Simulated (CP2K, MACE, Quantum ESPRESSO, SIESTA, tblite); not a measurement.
# Counterpoise by hand: twisted Janus MoSSe bilayer, 21.79° (42 atoms), CP2K double zeta, PBE+D3(BJ)

The cell holds 42 atoms (14 Mo, 14 S and 14 Se). Recipe: Janus MoSSe (a = 3.22 Å) under Janus MoSSe (a = 3.22 Å), bilayer, commensurate cell of 7 unit cells a layer, twist 21.79 deg; facing planes 3.2 Å apart; 12 Å of vacuum; layers as built, displaced by a Gaussian of 0.01 Å.

Calculated with CP2K 2026.2: PBE+D3(BJ); DZVP-UZH, GTH-PBE potentials, 600 Ry; k-points Γ. All runs use one cell and frozen positions; the face is 62.85 Å².

```
                                              run  free energy (eV)
                                       whole cell        -33366.520
                                 lower part alone        -16682.409
                                 upper part alone        -16682.360
lower part, with the upper part's basis functions        -16682.509
upper part, with the lower part's basis functions        -16682.418
```

Task: Find the interaction energy per area with and without counterpoise, and the basis set superposition error of each part.

Worked:

Uncorrected: -33366.520 − (-16682.409) − (-16682.360) = -1.751 eV, or -27.9 meV/Å².

The added functions change the lower part by -16682.509 − (-16682.409) = -0.100 eV and the upper part by -16682.418 − (-16682.360) = -0.058 eV, both downwards, as a larger basis should.

Counterpoise: -33366.520 − (-16682.509) − (-16682.418) = -1.593 eV, or -25.3 meV/Å².

A plane-wave run of the same three cells (Quantum ESPRESSO, PBE+D3(BJ); plane waves, SSSP efficiency, 45/360 Ry; k-points Γ), whose basis doesn't follow the atoms, gives -1.598 eV, or -25.4 meV/Å². The uncorrected value lies 2.4 meV/Å² from it and the corrected one 0.1, on the other side.

Limits: the two programs also differ in potentials, and the geometry isn't a DFT minimum.

Wall times in the study that this comes from, which may hold more runs than are used here (PBE+D3(BJ), MoSeS, k-mesh 1×1×1), on shared hosts:

| program | run | atoms | basis | hardware | runs | wall time |
| --- | --- | --- | --- | --- | --- | --- |
| Quantum ESPRESSO's pw.x | SCF | 42 | – | 2 MPI ranks of Arm Neoverse V2 | 1 | 4.5 min |
| Quantum ESPRESSO's pw.x | SCF | 21 | – | 2 MPI ranks of Arm Neoverse V2 | 2 | 2.3 to 2.8 min each |

[Logs are printed without paths, hosts, clocks, repeated set-up lines and the standing remarks that a program may print on its own settings, such as how far it seeks lower states.]

[Hosts, paths, dates, database ids (printed as entryN), source tags and the programs' standing remarks are cut or masked in the printed files.]

[This study's Quantum ESPRESSO runs used version 7.5.]
